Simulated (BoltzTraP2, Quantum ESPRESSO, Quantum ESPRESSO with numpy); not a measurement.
# HfO2 (invented, started as CdI2): Seebeck coefficient, 300 K against p-type doping, fitted and tested on a withheld row

System: HfO2 (invented, started as CdI2), 1 Hf and 2 O in the cell, space group P-3m1. Cell as run: a = 3.207, b = 3.207, c = 5.057 Å, angles 90.0, 90.0, 120.0°, 3 atoms. From the study “Band extrema and thermoelectric coefficients of HfO2 (invented, started as CdI2)”.

Method: DFT PBEsol, scalar-relativistic, plane waves, PseudoDojo norm-conserving pseudopotentials (Quantum ESPRESSO 7.5). Settings shared by all rows: cutoff 84 Ry. The order of the valleys is fragile: by their volume potentials in PBEsol the K valley drops below the M valley at a volume change of about +1.2 %. Semilocal functionals usually give gaps that are too small, and light masses that are too light along with them. Spin–orbit coupling is left out, which can shift and split bands of the heavier elements. The structure was built on a prototype and is not known to exist; its stability against other structures was not tested.

Boltzmann transport in rigid bands with a constant relaxation time, without phonon drag. Mean of the diagonal.

Computed values, one withheld:

| p-type doping (cm⁻³) | Seebeck coefficient, 300 K (μV/K) |
| --- | --- |
| 1.000e17 | ? |
| 1.000e18 | 796.0 |
| 3.000e18 | 701.4 |
| 1.000e19 | 597.7 |
| 3.000e19 | 503.3 |
| 1.000e20 | 400.4 |
| 3.000e20 | 307.9 |
| 1.000e21 | 211.0 |

Fit the rows given and predict the Seebeck coefficient, 300 K at p-type doping = 1.000e17 cm⁻³.

**Law.** For a non-degenerate semiconductor the Seebeck coefficient moves by (k/e) ln 10 = 198 μV/K for each decade of carriers, a straight line in log10 n. Only rows with |S| over 200 μV/K (a picked bound, near the onset of degeneracy) and past any maximum of |S| are used. In symbols, S = c0 + c1 log10 n, with Seebeck coefficient, 300 K in μV/K.

**Fit.** Least squares on 7 rows: the means are 19.4901 for log10 n and 502.529 for the value; the sums about the means are Sxx = 7.00091 and Sxy = -1369.77. So c1 = Sxy/Sxx = -195.655 and c0 = 502.529 − c1 × 19.4901 = 4315.88.

| p-type doping (cm⁻³) | log10 n | computed | fit | computed − fit |
| --- | --- | --- | --- | --- |
| 1.000e18 | 18 | 796.0 | 794.09 | 1.91 |
| 3.000e18 | 18.477 | 701.4 | 700.76 | 0.64 |
| 1.000e19 | 19 | 597.7 | 598.43 | -0.73 |
| 3.000e19 | 19.477 | 503.3 | 505.11 | -1.81 |
| 1.000e20 | 20 | 400.4 | 402.78 | -2.38 |
| 3.000e20 | 20.477 | 307.9 | 309.45 | -1.55 |
| 1.000e21 | 21 | 211.0 | 207.12 | 3.88 |

The slope is -196 μV/K a decade, 99 % of the non-degenerate 198.

**Prediction.** At p-type doping = 1.000e17 cm⁻³, log10 n = 17, so the law predicts 989.74 μV/K. The computed value is 994.4 μV/K, 4.66 above the prediction (0.5 % of it). The row lies beyond the fitted rows, so this is an extrapolation. The miss is 2.2 times the rms residual of the fit, 2.10.

Wall times in the study that this comes from, which may hold more runs than are used here (Quantum ESPRESSO's pw.x, PBEsol, HfO2, 3 atoms, cutoff 84 Ry), all on 4 MPI ranks of Arm Neoverse V2, shared host:

| run | k-mesh | dense mesh | runs | wall time |
| --- | --- | --- | --- | --- |
| SCF | 9×9×4 | – | 2 | 8.9 to 13 s each |
| cell relaxation | 9×9×4 | – | 1 | 2.4 min |
| states at fixed density | 18×18×10 | 18×18×10 | 1 | 46 s |
| bands at fixed density | – | – | 4 | 3.2 to 23 s each |

Each time is that of one step. Some steps read the files of earlier runs, which need not all be listed here.

[Hosts, paths, dates, database ids (printed as entryN), source tags and the programs' standing remarks are cut or masked in the printed files.]
